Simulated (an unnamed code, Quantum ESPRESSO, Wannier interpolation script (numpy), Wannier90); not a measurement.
# 1 ML Co on Re(0001), fcc site, 1 substrate layers: intrinsic Hall effects, part 2 of 3

How large a transverse current does the Berry curvature of 1 ML Co on Re(0001), fcc site, 1 substrate layers drive, and how does it follow the filling?

Quantum ESPRESSO and Wannier90; PBEsol, plane waves, spinors with spin–orbit coupling; Wannier interpolation.

So far. Step 2 (The state with spin–orbit coupling): The run ends ferromagnetic, in the typed pattern.

### Step 7. Check of the interpolation

Level of this step: PBEsol plane-wave DFT on spinors with spin-orbit coupling, PseudoDojo norm-conserving fully relativistic potentials; Wannier interpolation (Wannier90).

Before any sum the model is held against the path.

Input file w.win:

```
(the same file with)
geninterp = true
```

Started as:

```bash
$ OMP_NUM_THREADS=1 postw90.x w > geninterp.out
```

The program printed:

```text
[excerpt: banners, tables of k-points and intermediate centres left out]
                                    SYSTEM
                                    ------
                              Lattice Vectors (Ang)
                    a_1     2.760800   0.000000   0.000000
                    a_2    -1.380400   2.390923   0.000000
                    a_3     0.000000   0.000000  16.092446
                   Unit Cell Volume:     106.22399  (Ang^3)
                        Reciprocal-Space Vectors (Ang^-1)
                    b_1     2.275857   1.313966  -0.000000
                    b_2     0.000000   2.627933   0.000000
                    b_3     0.000000  -0.000000   0.390443
 *----------------------------------------------------------------------------*
 |   Site       Fractional Coordinate          Cartesian Coordinate (Ang)     |
 +----------------------------------------------------------------------------+
 | re   1   0.00000   0.00000   0.43499   |    0.00000   0.00000   7.00000    |
 | co   1   0.66667   0.33333   0.56501   |    1.38040   0.79697   9.09244    |
 *----------------------------------------------------------------------------*
 *-------------------------------- POSTW90 -----------------------------------*
 |  Number of Wannier Functions               :                36             |
 |  Number of electrons per state             :                 1             |
 |  Scissor shift applied to conduction bands :             0.000             |
 |  Number of valence bands                   :       not defined             |
 |  Fermi energy (eV)                         :             0.000             |
 |  Output verbosity (1=low, 5=high)          :                 1             |
 |  Timing Level (1=low, 5=high)              :                 1             |
[... cut ...]
 *----------------------------------------------------------------------------*
 *----------------------------------------------------------------------------*
 *------------------------Generic Band Interpolation--------------------------*
 |  Compute Properties at given k-points      :                 T             |
 |  Calculate band gradients                  :                 F             |
 |  Write data into a single file             :                 T             |
 *----------------------------------------------------------------------------*
 *---------------------------------- K-MESH ----------------------------------*
 +----------------------------------------------------------------------------+
 |                    Distance to Nearest-Neighbour Shells                    |
 |                    ------------------------------------                    |
 |          Shell             Distance (Ang^-1)          Multiplicity         |
 |          -----             -----------------          ------------         |
 +----------------------------------------------------------------------------+
 | The b-vectors are chosen automatically                                     |
 | The following shells are used:                       1,  2                 |
 +----------------------------------------------------------------------------+
 |                        Shell   # Nearest-Neighbours                        |
 |                        -----   --------------------                        |
 |                          1               2                                 |
 |                          2               6                                 |
 +----------------------------------------------------------------------------+
 | Completeness relation is fully satisfied [Eq. (B1), PRB 56, 12847 (1997)]  |
 +----------------------------------------------------------------------------+
 |                  b_k Vectors (Ang^-1) and Weights (Ang^2)                  |
 |                  ----------------------------------------                  |
 |            No.         b_k(x)      b_k(y)      b_k(z)        w_b           |
 |            ---        --------------------------------     --------        |
 +----------------------------------------------------------------------------+
 |                           b_k Directions (Ang^-1)                          |
 |                           -----------------------                          |
 |            No.           x           y           z                         |
 |            ---        --------------------------------                     |
 +----------------------------------------------------------------------------+
 Reading restart information from file w.chk :
 written on   at 23:17:23 ... done
 *---------------------------------------------------------------------------*
 |                      Generic Band Interpolation routines                  |
 *---------------------------------------------------------------------------*
 |                                All done.                                  |
 *---------------------------------------------------------------------------*
 *===========================================================================*
 *===========================================================================*
 All done: postw90 exiting
```

Hardware: 1 MPI rank of Arm Neoverse V2, shared host.

Wannier model against the run's bands. The electronic bands at the labelled points (eV, zero at the Fermi level; # counts the bands kept):

| point | #13 | #14 | #15 | #16 | #17 | #18 | #19 | #20 |
| --- | --- | --- | --- | --- | --- | --- | --- | --- |
| Γ | -1.04 | -0.98 | -0.75 | -0.73 | -0.70 | -0.40 | 0.19 | 0.27 |
| halfway | -1.23 | -0.80 | -0.69 | -0.61 | -0.01 | 0.03 | 0.77 | 1.03 |
| M | -0.31 | -0.20 | 0.08 | 0.77 | 1.24 | 1.38 | 1.69 | 1.99 |
| halfway | -0.60 | -0.48 | 0.12 | 0.32 | 0.50 | 0.87 | 1.10 | 1.19 |
| K | -0.94 | -0.86 | -0.68 | -0.39 | 0.47 | 0.71 | 0.93 | 1.38 |
| halfway | -1.29 | -0.79 | -0.77 | -0.48 | 0.01 | 0.28 | 0.88 | 1.10 |
| Γ | -1.04 | -0.98 | -0.75 | -0.73 | -0.70 | -0.40 | 0.19 | 0.27 |

The same for DFT:

| point | #13 | #14 | #15 | #16 | #17 | #18 | #19 | #20 |
| --- | --- | --- | --- | --- | --- | --- | --- | --- |
| Γ | -1.04 | -0.98 | -0.75 | -0.73 | -0.70 | -0.40 | 0.19 | 0.27 |
| M | -0.31 | -0.20 | 0.08 | 0.77 | 1.24 | 1.38 | 1.69 | 1.99 |
| K | -0.94 | -0.86 | -0.68 | -0.39 | 0.47 | 0.71 | 0.93 | 1.38 |
| Γ | -1.04 | -0.98 | -0.75 | -0.73 | -0.70 | -0.40 | 0.19 | 0.27 |

Numbers from this step:

| Item | Value |
| --- | --- |
| miss along the path near the Fermi energy, r.m.s. | 0.0067 eV |
| miss along the path near the Fermi energy, largest | 0.0597 eV |

### Step 8. Hall conductivity by postw90

postw90 sums the same curvature point by point at zero temperature, here on a coarse mesh as a check of size and sign.

Input file w.win:

```
(the same file with)
berry = true
berry_task = ahc
berry_kmesh = 54 54 1
berry_curv_adpt_kmesh = 3
berry_curv_adpt_kmesh_thresh = 50
fermi_energy_min = 0.6295
fermi_energy_max = 2.6295
fermi_energy_step = 0.1
```

Started as:

```bash
$ OMP_NUM_THREADS=1 mpirun -n 2 postw90.x w > ahc.out
```

The program printed:

```text
[excerpt: banners, tables of k-points and intermediate centres left out]
                                    SYSTEM
                                    ------
                              Lattice Vectors (Ang)
                    a_1     2.760800   0.000000   0.000000
                    a_2    -1.380400   2.390923   0.000000
                    a_3     0.000000   0.000000  16.092446
                   Unit Cell Volume:     106.22399  (Ang^3)
                        Reciprocal-Space Vectors (Ang^-1)
                    b_1     2.275857   1.313966  -0.000000
                    b_2     0.000000   2.627933   0.000000
                    b_3     0.000000  -0.000000   0.390443
 *----------------------------------------------------------------------------*
 |   Site       Fractional Coordinate          Cartesian Coordinate (Ang)     |
 +----------------------------------------------------------------------------+
 | re   1   0.00000   0.00000   0.43499   |    0.00000   0.00000   7.00000    |
 | co   1   0.66667   0.33333   0.56501   |    1.38040   0.79697   9.09244    |
 *----------------------------------------------------------------------------*
 *-------------------------------- POSTW90 -----------------------------------*
 |  Number of Wannier Functions               :                36             |
 |  Number of electrons per state             :                 1             |
 |  Scissor shift applied to conduction bands :             0.000             |
 |  Number of valence bands                   :       not defined             |
 |  Fermi energy     :      21 steps from    0.629 to    2.630 eV             |
 |  Output verbosity (1=low, 5=high)          :                 1             |
 |  Timing Level (1=low, 5=high)              :                 1             |
[... cut ...]
 ==========     0.0514    -0.2093     2.2116
 Fermi energy (ev):    1.6295
  Points triggering refinement:   18( 0.62%)
 AHC (S/cm)       x          y          z
 ==========    -0.0262    -0.1678    24.8408
 Fermi energy (ev):    1.7295
  Points triggering refinement:   62( 2.13%)
 AHC (S/cm)       x          y          z
 ==========    -0.1155     0.9056   -73.6193
 Fermi energy (ev):    1.8295
  Points triggering refinement:   66( 2.26%)
 AHC (S/cm)       x          y          z
 ==========     0.1796    -0.2174     7.7616
 Fermi energy (ev):    1.9295
  Points triggering refinement:   52( 1.78%)
 AHC (S/cm)       x          y          z
 ==========     0.2081    -0.4014   501.6711
 Fermi energy (ev):    2.0295
  Points triggering refinement:    1( 0.03%)
 AHC (S/cm)       x          y          z
 ==========    -1.2420     0.6078   119.3037
 Fermi energy (ev):    2.1295
  Points triggering refinement:   12( 0.41%)
 AHC (S/cm)       x          y          z
 ==========    -0.8447     1.3305    22.0377
 Fermi energy (ev):    2.2295
  Points triggering refinement:   25( 0.86%)
 AHC (S/cm)       x          y          z
 ==========     0.0636    -0.5089   285.9292
 Fermi energy (ev):    2.3295
  Points triggering refinement:    6( 0.21%)
 AHC (S/cm)       x          y          z
 ==========     0.5675    -2.1731    97.4028
 Fermi energy (ev):    2.4295
  Points triggering refinement:   27( 0.93%)
 AHC (S/cm)       x          y          z
 ==========    -0.3729    -1.3586  -186.9407
 Fermi energy (ev):    2.5295
  Points triggering refinement:   27( 0.93%)
 AHC (S/cm)       x          y          z
 ==========    -0.0480    -0.3144  -237.1769
 Fermi energy (ev):    2.6295
  Points triggering refinement:   53( 1.82%)
 AHC (S/cm)       x          y          z
 ==========    -0.2435     0.0826  -169.1527
 *===========================================================================*
 *===========================================================================*
 All done: postw90 exiting
```

T = 0 K, mesh [54, 54, 1]. Anomalous Hall conductivity, xy against shift of the Fermi energy, zero at the Fermi energy typed for the model:

| shift of the Fermi energy (eV) | anomalous Hall conductivity, xy (e²/h) |
| --- | --- |
| -1.000 | -5.06 |
| -0.900 | -3.74 |
| -0.800 | 0.548 |
| -0.700 | 0.553 |
| -0.600 | 1.41 |
| -0.500 | -1.76 |
| -0.400 | -0.239 |
| -0.300 | 0.231 |
| -0.200 | -0.517 |
| -0.100 | 0.009 |
| 0.000 | 0.103 |
| 0.100 | -0.306 |
| 0.200 | 0.032 |
| 0.300 | 2.08 |
| 0.400 | 0.496 |
| 0.500 | 0.091 |
| 0.600 | 1.19 |
| 0.700 | 0.405 |
| 0.800 | -0.776 |
| 0.900 | -0.985 |
| 1.000 | -0.703 |

The scan is centred on the Fermi energy typed for the model. At zero temperature and on this coarse mesh it is a rough check: at zero shift it gives 0.103 against -0.095 from the script's dense sum, whose Fermi energy is moved by -45 meV, the other sign, so this small value isn't confirmed.

(Continued in part 3 of 3.)

[Logs and program files are shortened in this print: banners, set-up blocks, solver, clock and traceback lines can be left out without a mark of their own.]

[Logs are printed without paths, hosts, clocks, repeated set-up lines and the standing remarks that a program may print on its own settings, such as how far it seeks lower states.]

[Hosts, paths, dates, database ids (printed as entryN), source tags and the programs' standing remarks are cut or masked in the printed files.]

[Where a cell is said to come from a database of computed structures, the database is the Materials Project.]

[Lattice constants of own cells that a recipe calls measured were typed without a cited source.]

[This study's Quantum ESPRESSO runs used version 7.5.]
